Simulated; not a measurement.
## BN (model cell, started as CsCl type): phonons and vibrational spectra

Aim: the phonons of BN (model cell, started as CsCl type) at a cell relaxed beforehand at this level. After the zone centre comes a 4×4×4 q mesh on a 20×20×20 k mesh.

Program: an electronic-structure code. Level of theory: DFT PBEsol, scalar-relativistic, plane waves, PAW; PAW set soft_1. Results are calculated unless marked as measured.

The structure was built from a prototype and need not be the compound's stable phase.

## (1) The structure

Symmetry: Pm-3m, No. 221, cubic system. Conventional cell: a = 2.300 Å, b = 2.300 Å, c = 2.300 Å, α = 90.00°, β = 90.00°, γ = 90.00°. Nearest to B lie 8 N at 1.99 Å. N has 8 B at 1.99 Å nearest. Farther neighbours and most contacts between anions are not listed.

## (2) Linear response at the zone centre

The cell comes from relaxations at this level that are not shown. The zone centre comes first: it holds the modes that light can see, as far as symmetry allows. No field response is asked, since the mesh shows no gap.

input.yaml reads:

```yaml
crystal:
  lattice:
    - [2.3002356086, 0.0, 0.0]
    - [0.0, 2.3002356086, 0.0]
    - [0.0, 0.0, 2.3002356086]
  atoms:
    - { symbol: B, position: [0.0, 0.0, 0.0] }
    - { symbol: "N", position: [0.5, 0.5, 0.5] }
kpoints:
  mp_grid: { grid: [20, 20, 20] }
hamiltonian:
  xc: pbesol
  pseudopotentials: { kind: paw, paw: { folder: soft_1 }, xc_functional: pbe }
scf:
  occupations: { method: methfessel_paxton, width: 0.2 }
output:
  eigenvalues: true
phonons:
  method: dfpt
```

Command:

```console
> dft run input.yaml --threads 4 --pin off --max-ram 10240MiB --backend cpu --events-out ev --progress --plain --runs-dir out
```

Planned after this: phonons on a q mesh; another isotope, element B, natural mass 10.81 amu; isotope substitution, element N, natural mass 14.007 amu. Settings of the main run: cutoff 420 eV, 20×20×20 k-mesh, 4×4×4 q-mesh, Methfessel-Paxton occupations, smearing width 0.2 eV, PAW set soft 1.

**Question.** What will these runs give for the highest optical mode at the zone centre, lowest optical zone-centre mode and lowest mode on the q mesh?

Modes are clearly imaginary (beyond 10i cm⁻¹) at 10 of the 10 irreducible wavevectors, most at q = (0, -0.5, -0.5) (1311.2i cm⁻¹), so this structure is not a minimum of the energy. The optical modes at Γ form one degenerate level at -777 cm⁻¹ (negative means imaginary). With no gap, or one that is small against the smearing, the frequencies hang on the k mesh and the smearing, most of all near Kohn anomalies.

* volume per atom: 6.09 Å³
* electronic character: no gap on this mesh
* highest optical mode at the zone centre (no LO-TO term): -777 cm⁻¹
* lowest optical zone-centre mode: -777 cm⁻¹
* lowest mode on the q mesh (acoustic modes at Γ apart): -1311 cm⁻¹
* highest frequency on the path or at a solved wavevector: 503 cm⁻¹
* imaginary modes on the 4×4×4 q mesh: yes

The PAW files were made for PBE and serve the other functionals too. The starting cell was built on a prototype and not taken from a measurement, so the phase need not exist. These are harmonic frequencies at zero temperature: anharmonic shifts, linewidths and thermal expansion are left out.

Measured cost of this study's runs, whether or not they are used above (DFPT phonons, PBEsol, BN, 2 atoms, k-mesh 20×20×20, cutoff 420 eV), all on 4 threads of Intel Xeon Platinum 8375C at 2.90GHz (Ice Lake), shared host:

| q-mesh | wall time |
| --- | --- |
| – | 3.9 s |
| 4×4×4 | 99 s |

[Logs are printed without paths, hosts, clocks, repeated set-up lines and the standing remarks that a program may print on its own settings, such as how far it seeks lower states.]

[Hosts, paths, dates, database ids (printed as entryN), source tags and the programs' standing remarks are cut or masked in the printed files.]
